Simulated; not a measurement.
## How much does H in Mo(100), 2x2 scatter?

Wanted: the reflection from a plane of defects, H in Mo(100), 2x2, and the resistivity it implies.

Program: an electronic-structure code. Level of theory: plane-wave DFT, PBE, PAW files; ballistic transport by layer matching (Landauer), zero bias; PAW set soft_1, in the first sound run; inputs show where later runs differ. Results are calculated unless marked as measured.

### Step 1. The starting structure

The cell holds 73 atoms: 72 Mo and 1 H. Cell: a = 6.294 Å, b = 6.294 Å, c = 28.323 Å, α = 90.0°, β = 90.0°, γ = 90.0°. It derives from Mo. Regions: lead, 40 atoms (40 Mo); scattering region, 33 atoms (32 Mo and 1 H). The structure is stacked along c, and the current runs across the ab planes.

### Step 2. Transmission at ideal sites

The defect sits in one plane of the supercell, all atoms on ideal sites; the layers about the cell's end are the lead. The mesh across the current, 8×8, is finer than the density's, because channels open and close sharply across the zone. Energies from -0.1 to 0.1 eV in steps of 0.05 eV are too few for the program's thermal sum, so it prints no conductance; for a metal the transmission near the Fermi level serves, at a fraction of the cost.

input.yaml

```yaml
crystal:
  lattice:
    - [6.294, 0.0, 0.0]
    - [0.0, 6.294, 0.0]
    - [0.0, 0.0, 28.323]
  atoms:
    - { symbol: Mo, position: [0.0, 0.0, 0.0277777778] }
    - { symbol: Mo, position: [0.0, 0.5, 0.0277777778] }
    - { symbol: Mo, position: [0.5, 0.0, 0.0277777778] }
    - { symbol: Mo, position: [0.5, 0.5, 0.0277777778] }
    - { symbol: Mo, position: [0.25, 0.25, 0.0833333333] }
    - { symbol: Mo, position: [0.25, 0.75, 0.0833333333] }
    - { symbol: Mo, position: [0.75, 0.25, 0.0833333333] }
    - { symbol: Mo, position: [0.75, 0.75, 0.0833333333] }
    - { symbol: Mo, position: [0.0, 0.0, 0.1388888889] }
    - { symbol: Mo, position: [0.0, 0.5, 0.1388888889] }
    - { symbol: Mo, position: [0.5, 0.0, 0.1388888889] }
    - { symbol: Mo, position: [0.5, 0.5, 0.1388888889] }
    - { symbol: Mo, position: [0.25, 0.25, 0.1944444444] }
    - { symbol: Mo, position: [0.25, 0.75, 0.1944444444] }
    - { symbol: Mo, position: [0.75, 0.25, 0.1944444444] }
    - { symbol: Mo, position: [0.75, 0.75, 0.1944444444] }
    - { symbol: Mo, position: [0.0, 0.0, 0.25] }
    - { symbol: Mo, position: [0.0, 0.5, 0.25] }
    - { symbol: Mo, position: [0.5, 0.0, 0.25] }
    - { symbol: Mo, position: [0.5, 0.5, 0.25] }
    - { symbol: Mo, position: [0.25, 0.25, 0.3055555556] }
    - { symbol: Mo, position: [0.25, 0.75, 0.3055555556] }
    - { symbol: Mo, position: [0.75, 0.25, 0.3055555556] }
    - { symbol: Mo, position: [0.75, 0.75, 0.3055555556] }
    - { symbol: Mo, position: [0.0, 0.0, 0.3611111111] }
    - { symbol: Mo, position: [0.0, 0.5, 0.3611111111] }
    - { symbol: Mo, position: [0.5, 0.0, 0.3611111111] }
    - { symbol: Mo, position: [0.5, 0.5, 0.3611111111] }
    - { symbol: Mo, position: [0.25, 0.25, 0.4166666667] }
    - { symbol: Mo, position: [0.25, 0.75, 0.4166666667] }
    - { symbol: Mo, position: [0.75, 0.25, 0.4166666667] }
    - { symbol: Mo, position: [0.75, 0.75, 0.4166666667] }
    - { symbol: Mo, position: [0.0, 0.0, 0.4722222222] }
    - { symbol: Mo, position: [0.0, 0.5, 0.4722222222] }
    - { symbol: Mo, position: [0.5, 0.0, 0.4722222222] }
    - { symbol: Mo, position: [0.5, 0.5, 0.4722222222] }
    - { symbol: Mo, position: [0.25, 0.25, 0.5277777778] }
    - { symbol: Mo, position: [0.25, 0.75, 0.5277777778] }
    - { symbol: Mo, position: [0.75, 0.25, 0.5277777778] }
    - { symbol: Mo, position: [0.75, 0.75, 0.5277777778] }
    - { symbol: Mo, position: [0.0, 0.0, 0.5833333333] }
    - { symbol: Mo, position: [0.0, 0.5, 0.5833333333] }
    - { symbol: Mo, position: [0.5, 0.0, 0.5833333333] }
    - { symbol: Mo, position: [0.5, 0.5, 0.5833333333] }
    - { symbol: Mo, position: [0.25, 0.25, 0.6388888889] }
    - { symbol: Mo, position: [0.25, 0.75, 0.6388888889] }
    - { symbol: Mo, position: [0.75, 0.25, 0.6388888889] }
    - { symbol: Mo, position: [0.75, 0.75, 0.6388888889] }
    - { symbol: Mo, position: [0.0, 0.0, 0.6944444444] }
    - { symbol: Mo, position: [0.0, 0.5, 0.6944444444] }
    - { symbol: Mo, position: [0.5, 0.0, 0.6944444444] }
    - { symbol: Mo, position: [0.5, 0.5, 0.6944444444] }
    - { symbol: H, position: [0.5, 0.5, 0.5277777778] }
    - { symbol: Mo, position: [0.25, 0.25, 0.75] }
    - { symbol: Mo, position: [0.25, 0.75, 0.75] }
    - { symbol: Mo, position: [0.75, 0.25, 0.75] }
    - { symbol: Mo, position: [0.75, 0.75, 0.75] }
    - { symbol: Mo, position: [0.0, 0.0, 0.8055555556] }
    - { symbol: Mo, position: [0.0, 0.5, 0.8055555556] }
    - { symbol: Mo, position: [0.5, 0.0, 0.8055555556] }
    - { symbol: Mo, position: [0.5, 0.5, 0.8055555556] }
    - { symbol: Mo, position: [0.25, 0.25, 0.8611111111] }
    - { symbol: Mo, position: [0.25, 0.75, 0.8611111111] }
    - { symbol: Mo, position: [0.75, 0.25, 0.8611111111] }
    - { symbol: Mo, position: [0.75, 0.75, 0.8611111111] }
    - { symbol: Mo, position: [0.0, 0.0, 0.9166666667] }
    - { symbol: Mo, position: [0.0, 0.5, 0.9166666667] }
    - { symbol: Mo, position: [0.5, 0.0, 0.9166666667] }
    - { symbol: Mo, position: [0.5, 0.5, 0.9166666667] }
    - { symbol: Mo, position: [0.25, 0.25, 0.9722222222] }
    - { symbol: Mo, position: [0.25, 0.75, 0.9722222222] }
    - { symbol: Mo, position: [0.75, 0.25, 0.9722222222] }
    - { symbol: Mo, position: [0.75, 0.75, 0.9722222222] }
kpoints:
  mp_grid: { grid: [4, 4, 1] }
hamiltonian:
  xc: pbe
  pseudopotentials: { kind: paw, paw: { folder: soft_1 } }
scf:
  occupations: { method: fermi_dirac, width: 0.1 }
output:
  transmission: { leads: [[0, 4]], kmesh: [8, 8], e_range: [-0.1, 0.1], de: 0.05 }
  write_potential: true
  write_density: true
  volumetric_format: npy
  elf: true
```

Started as:

```console
$ dft run input.yaml --threads 4 --pin off --max-ram 15360MiB --backend cpu --events-out ev --progress --plain --runs-dir out
```

Numbers of over 12 decimals in the logs are rounded to 6 here.

The program printed:

```text
Engine: dft, x86_64-unknown-linux-gnu
Pseudopotentials: kind: paw
Pseudopotential: Mo, paw, valence charge 14, recommended cutoff 420 eV (normal), soft_1/Mo.paw
Pseudopotential: H, paw, valence charge 1, recommended cutoff 420 eV (normal), soft_1/H.paw
Functional definition: PBE
  parameter kappa = 0.804
  parameter beta = 0.066725
  exchange = pbe_x(kappa = kappa, mu = beta*pi^2/3)
  correlation = pbe_c(beta = beta)
Crystal: 73 atoms, lattice volume = 1122.000 Å³
Basis set: ecut = 420 eV, 21955 PW (Γ)
Bands: 606, of which v1, the nominal top of the filled ones, is band 505 counted from 1 (504 counted from 0)
Symmetry: 16 space group operations
Space group: P4/mmm (ITA 123), of the structure as read, at distance tolerance 1.0e-4 Å
k-points: 6 of 16
Non-local potential: Mo, projectors of the file, l = 0: 3, l = 1: 2, l = 2: 2, l = 3: 1
Non-local potential: H, projectors of the file, l = 0: 2, l = 1: 1
PAW form: soft (Blöchl's): semilocal exchange-correlation on the pseudo side does not see the compensation charge
PAW one-centre angular grid: Mo, 590 points (default); XC on 64 Gauss nodes
PAW one-centre angular grid: H, 110 points (default); XC on 64 Gauss nodes
Initial density: superposition of atomic densities (chi_scale 0.1, normalization cell, long waves kept (reshape's long-wave potential 0.02 eV rms))
Initial wavefunctions: pseudopotential atomic-orbital guess
Functional: x = pbe(κ = 0.804, μ = 0.219515), c = pbe(β = 0.066725)
SCF iter   1: F=—  HF=-356895.668489 eV  |F-HF|=—  |Δ(HF+E_count)|=         —  Δρ=1.07e-1  dr2=1.28e2  ethr=3.10e-3  ⟨swp⟩=4.7  Hψ=11201  notcnv=0
preconditioner: auto → Kerker (q_TF=auto, 2.680 Å⁻¹)  [metal: Δε(μ)=0.048 eV  Ē_g=4.697 eV  σ=0.100 eV  W_gap=0.12  n_scr=372 (ndim 8)  ℏωp=23.1 eV  f_vac=0.000  D(μ)=44.50/eV (n_scr^D=372)]
SCF iter   2: F=—  HF=-356862.458825 eV  |F-HF|=—  |Δ(HF+E_count)|=    3.32e1  Δρ=5.95e-2  dr2=3.75e1  ethr=3.10e-3  ⟨swp⟩=2.2  Hψ=7684  notcnv=0
SCF iter   3: F=—  HF=-356850.681809 eV  |F-HF|=—  |Δ(HF+E_count)|=    1.18e1  Δρ=7.99e-3  dr2=2.81e-1  ethr=3.10e-3  ⟨swp⟩=2.7  Hψ=7507  notcnv=0
SCF iter   4: F=—  HF=-356850.759028 eV  |F-HF|=—  |Δ(HF+E_count)|=   7.72e-2  Δρ=9.93e-4  dr2=9.75e-3  ethr=2.78e-5  ⟨swp⟩=2.2  Hψ=5882  notcnv=0
SCF iter   5: F=—  HF=-356850.760117 eV  |F-HF|=—  |Δ(HF+E_count)|=   1.09e-3  Δρ=1.96e-4  dr2=1.69e-4  ethr=9.67e-7  ⟨swp⟩=2.7  Hψ=6426  notcnv=0
SCF iter   6: F=—  HF=-356850.760177 eV  |F-HF|=—  |Δ(HF+E_count)|=   5.90e-5  Δρ=2.79e-5  dr2=1.10e-5  ethr=1.68e-8  ⟨swp⟩=2.0  Hψ=6204  notcnv=0
SCF iter   7: F=—  HF=-356850.760729 eV  |F-HF|=—  |Δ(HF+E_count)|=   5.53e-4  Δρ=4.98e-6  dr2=9.42e-7  ethr=1.09e-9  ⟨swp⟩=2.0  Hψ=4129  notcnv=0
SCF iter   8: F=-356850.760729 eV  HF=-356850.760729 eV  |F-HF|=6.42e-8  |Δ(HF+E_count)|=  9.31e-10  Δρ=9.36e-7  dr2=6.86e-8  ethr=9.91e-12  ⟨swp⟩=6.0  Hψ=8346  notcnv=0
SCF 1 converged in 8 iterations: F = -356850.760729 eV  dr2 = 6.86e-8
  greatest PAW one-centre occupation: 0.999 electrons in one spin orbital (limit 2), on the Mo atom at site 40 (counted from 0), in its partial waves of l = 0
transmission: 86 of 840 steps passed
transmission: 168 of 840 steps passed
[...]
transmission: 840 of 840 steps passed
SCF converged after 8 iterations
Free energy (F): -356850.760729 eV
Harris-Foulkes:  -356850.760729 eV  (|F-HF|=6.42e-8)
Internal energy: -356849.118633 eV  (E = F + TS)
E sigma→0 (E₀):  -356849.939681 eV
Entropy (-TS):   -1.642096 eV (-22.494 meV/atom)
Fermi energy:    21.135901 eV
--- Per-component energies (eV) ---
  E_band       = -3877.315661
  E_kinetic    = 30447.282988
  E_local      = -55276.165299  (includes V_loc(G=0)·N_el)
  E_nonlocal   = 10661.227266
  E_hartree    = 18826.172331
  E_xc         = -12717.267969
  E_vxc        = -15857.425208  (∫ρ·V_xc dr)
  E_paw        = -231251.712645  (= ΣΔE_a)
  E_vpaw       = -11504.589686  (= ΣTr[D̂ρ^β])
  E_aug_tail   = 0.002259  (compensation charges beyond the density's cutoff)
  E_ewald      = -117538.657565
  E_smearing   = -1.642096  (= −TS)
  E_closure    = -0.000000  (closes the sum)
  Σ components = -356850.760729   (vs F -356850.760729, Δ=0.00e0)
--- Band table (eV; the first three rows and the last of 6) ---
  k-point 0: bands = [... 501 lower, 20.9643, 20.9643, 20.9762, 20.9821, 20.9821, 20.9830, 20.9849, 21.5310, ... 97 higher]
  k-point 1: bands = [... 501 lower, 21.0742, 21.1122, 21.1478, 21.1535, 21.1651, 21.1774, 21.1787, 21.1789, ... 97 higher]
  k-point 2: bands = [... 501 lower, 21.0406, 21.0431, 21.0444, 21.1137, 21.2485, 21.3235, 21.3304, 21.3311, ... 97 higher]
  k-point 5: bands = [... 501 lower, 20.3864, 20.3906, 20.3964, 21.4686, 21.4686, 21.4711, 21.4861, 21.8070, ... 97 higher]
--- Transmission ---
  basis      : 349 plane waves across, 56 finite elements along
  points     : 15, standing for a mesh of 8 x 8
  energies   : 5 from -0.100000 to 0.100000 eV about the Fermi level, 0.050000 eV apart; the leads are filled to 0.000000 eV, and channels, transmission and decay are at 0.000000 eV
  crystal 0  : Mo4, at the sites [0, 4], period 1.5735 Å, over 26.75 Å; its Hamiltonian steps by up to 1.7 meV
    offset         : up to 0.0000 Å between an atom of the period and one for which it stands
    channels       : 6.593750e0 a spin
    conductance    : none, the energies end too early or step too widely for 300 K: set another output.transmission.e_range or a lower de, or, where they end at an eighth of basis.ecutwfc, a higher one
    slowest decay  : 0.0396 /Å at (0.5000, 0.3750)
  junction   : crystal 0 to crystal 0, 0.88 to 27.63 Å
    transmission   : 6.356583e0 a spin
    conductance    : none, the energies end too early or step too widely for 300 K: set another output.transmission.e_range or a lower de, or, where they end at an eighth of basis.ecutwfc, a higher one
```

Wall time 3.7 min (4 threads of Intel Xeon Platinum 8559C (Emerald Rapids), shared host); peak memory 11 GiB.

In the SCF lines HF is the Harris–Foulkes energy and dr2 the Hartree energy of the density residual, in eV; the loop may stop once dr2 is under the threshold and the program's other checks hold. Hψ counts applications of the Hamiltonian.

This run has no spin polarisation although its electron count is odd.

This step gave:

```
free energy                                    : -356850.7607 eV
energy at zero smearing                        : -356849.9397 eV
Fermi energy                                   : 21.14 eV
cell area                                      : 39.61 Å²
transmission per spin nearest the Fermi level  : 6.357
open channels per spin nearest the Fermi level : 6.594
step of the lead's potential                   : 1.7 meV
```

Per spin. Transmission, zone mean against energy, zero at the Fermi level:

| energy (eV) | transmission, zone mean |
| --- | --- |
| -0.1000 | 6.39 |
| -0.0500 | 6.42 |
| 0.0000 | 6.36 |
| 0.0500 | 6.22 |
| 0.1000 | 6.54 |

Per spin. The open channels, zone mean, lead by energy, zero at the Fermi level:

| energy (eV) | open channels, zone mean, lead |
| --- | --- |
| -0.1000 | 6.78 |
| -0.0500 | 6.66 |
| 0.0000 | 6.59 |
| 0.0500 | 6.53 |
| 0.1000 | 6.84 |

Transmission over k1 and k2. At 0.0000 eV from the Fermi level.

Ten even steps from '_' (0.0) to '@' (14.2):
```
____..--==--..__
....--##@@##--..
::--##@@@@@@##--
::==@@@@@@@@@@==
::--##@@@@@@##--
....--##@@##--..
____..--==--..__
____..::::::..__
```
Columns: k1 (b1) from -0.5 to 0.375; rows upwards: k2 (b2) from -0.5 to 0.375.

Open channels over k1 and k2. At 0.0000 eV from the Fermi level.

Ten even steps from '0' (0.0) to '9' (15.0):
```
00134310
11389831
23899983
24999994
23899983
11389831
00134310
00122210
```
Columns: k1 (b1) from -0.5 to 0.375; rows upwards: k2 (b2) from -0.5 to 0.375.

Valence density in the ca plane at fractional y = 0.500, with atoms of Mo and H within 0.2 Å of it. It is the smooth field of the valence electrons, not physical close to the nuclei.

Ten even steps from '0' (0.2 e/Å³) to '9' (7.0 e/Å³), each cell a mean:
```
88510001697300003895100015983000027961000148
33100000233100001332000002331000013320000013
00000000000000000000000000000000000000000000
00000000000000000000000000000000000000000000
00000000000000000000000000000000000000000000
00000000000000000000000000000000000000000000
33100000243100001342000002431000013420000013
88510001697300003895101015983000027961000148
99610002798300004996212116994000038972000159
66300001465200002564100004652000015641000036
11000000111000000110000000110000001110000001
00000000000000000000000000000000000000000000
00000000000000000000000000000000000000000000
00000000000000000000000000000000000000000000
11000000111000000110000000110000001110000001
66300001465200002674000004662000025741000036
99610002798300004996100016994000038972000159
```
Columns run along c (16.0 Å, from fractional 0.25 to 0.81 of the cell), rows up along a (6.3 Å). Atoms in or near the plane, at fractional coordinates: Mo at (0.25, 0.00), Mo at (0.25, 0.50), Mo at (0.36, 0.00), Mo at (0.36, 0.50), Mo at (0.47, 0.00), Mo at (0.47, 0.50), Mo at (0.58, 0.00), Mo at (0.58, 0.50), Mo at (0.69, 0.00), Mo at (0.69, 0.50), H at (0.53, 0.50), Mo at (0.81, 0.00), Mo at (0.81, 0.50).

Electrostatic potential energy in the ca plane at fractional y = 0.500, with atoms of Mo and H within 0.2 Å of it. With pseudopotentials it is smooth inside the atoms' cores, unlike the true potential.

Ten even steps from '0' (-58 eV) to '9' (22 eV), each cell a mean:
```
00379996201489984102699962014899841026999730
44689998534799997435899985347999974358999864
88899999888999999888999998889999998889999998
99999999999999999999999999999999999999999999
99999999999999999999999999999999999999999999
88899999888999999888999998889999998889999988
43689998534799997435899985346999974358999863
00379996201489984102676762014899841026999730
00269995100489973001565661003799840015999620
22479997312599985214788874125899962137999842
66799999766899998667999997668999986679999976
99999999999999999999999999999999999999999999
99999999999999999999999999999999999999999999
99999999999999999999999999999999999999999999
66799998766899998667999997668999986678999976
22479997312589985213799973125899862137999841
00269995100489973001699961003799840015999620
```
Columns run along c (16.0 Å, from fractional 0.25 to 0.81 of the cell; values clipped at the 3rd and 97th percentile), rows up along a (6.3 Å). Atoms in or near the plane, at fractional coordinates: Mo at (0.25, 0.00), Mo at (0.25, 0.50), Mo at (0.36, 0.00), Mo at (0.36, 0.50), Mo at (0.47, 0.00), Mo at (0.47, 0.50), Mo at (0.58, 0.00), Mo at (0.58, 0.50), Mo at (0.69, 0.00), Mo at (0.69, 0.50), H at (0.53, 0.50), Mo at (0.81, 0.00), Mo at (0.81, 0.50).

ELF in the ca plane at fractional y = 0.500, with atoms of Mo and H within 0.2 Å of it. It is the smooth field of the valence electrons, not physical close to the nuclei.

Values, 9 rows by 16 columns, each cell a mean:
```
0.61 0.33 0.34 0.62 0.35 0.33 0.61 0.37 0.32 0.59 0.41 0.32 0.55 0.45 0.32 0.51
0.25 0.40 0.38 0.25 0.38 0.40 0.26 0.36 0.41 0.26 0.34 0.42 0.28 0.32 0.42 0.29
0.27 0.41 0.40 0.27 0.40 0.41 0.28 0.36 0.36 0.29 0.38 0.42 0.30 0.36 0.41 0.32
0.55 0.34 0.34 0.55 0.34 0.34 0.54 0.39 0.46 0.52 0.38 0.35 0.49 0.41 0.36 0.46
0.60 0.31 0.34 0.61 0.35 0.31 0.60 0.53 0.65 0.58 0.44 0.27 0.57 0.49 0.26 0.54
0.41 0.36 0.35 0.41 0.35 0.36 0.41 0.34 0.39 0.39 0.34 0.39 0.38 0.34 0.40 0.36
0.31 0.42 0.42 0.31 0.42 0.42 0.32 0.40 0.38 0.33 0.41 0.41 0.34 0.39 0.41 0.36
0.31 0.37 0.36 0.31 0.35 0.38 0.31 0.34 0.40 0.31 0.33 0.41 0.31 0.31 0.42 0.31
0.62 0.32 0.34 0.62 0.35 0.31 0.61 0.39 0.29 0.60 0.43 0.28 0.57 0.48 0.28 0.54
```
Columns run along c (16.0 Å, from fractional 0.25 to 0.81 of the cell), rows up along a (6.3 Å). Atoms in or near the plane, at fractional coordinates: Mo at (0.25, 0.00), Mo at (0.25, 0.50), Mo at (0.36, 0.00), Mo at (0.36, 0.50), Mo at (0.47, 0.00), Mo at (0.47, 0.50), Mo at (0.58, 0.00), Mo at (0.58, 0.50), Mo at (0.69, 0.00), Mo at (0.69, 0.50), H at (0.53, 0.50), Mo at (0.81, 0.00), Mo at (0.81, 0.50).

Over the solved energies the transmission per spin lies between 6.22 and 6.54, out of 6.68 channels of the lead on average (up to 6.84).

### Step 3. Resistance at ideal sites

This step: plane-wave DFT, PBE, PAW files; ballistic transport by layer matching (Landauer), zero bias; area resistance of the defect plane and resistivity an atomic per cent; PAW set soft_1.

Numbers from this step:

```yaml
area_resistance: 0.03180 fΩ m²
t_over_the_leads_mean_channel_count: 0.9606
resistivity_per_at_scaled_from_this_dense_plane_with_the_factor_3_over_4_for_isotropic_scattering: 0.6062 µΩ cm
```

Averaged over the energies near the Fermi level, 96.1 % of the channels pass, which makes 0.0318 fΩ m².

By hand, with T and the leads' channels N averaged over the energies near the Fermi level: RA = A (h/2e²)(1/T − 1/N) = 39.61×10⁻²⁰ m² × 12 906 Ω × (1/6.334 − 1/6.594) = 0.0318 fΩ m². Per atomic per cent: RA × A / V_atom × 0.01 × 3/4 = 0.606 µΩ cm, with the host's V_atom = 15.58 Å³.

(Continued in part 2 of 3.)

[Logs are printed without paths, hosts, clocks, repeated set-up lines and the standing remarks that a program may print on its own settings, such as how far it seeks lower states.]

[Hosts, paths, dates, database ids (printed as entryN), source tags and the programs' standing remarks are cut or masked in the printed files.]
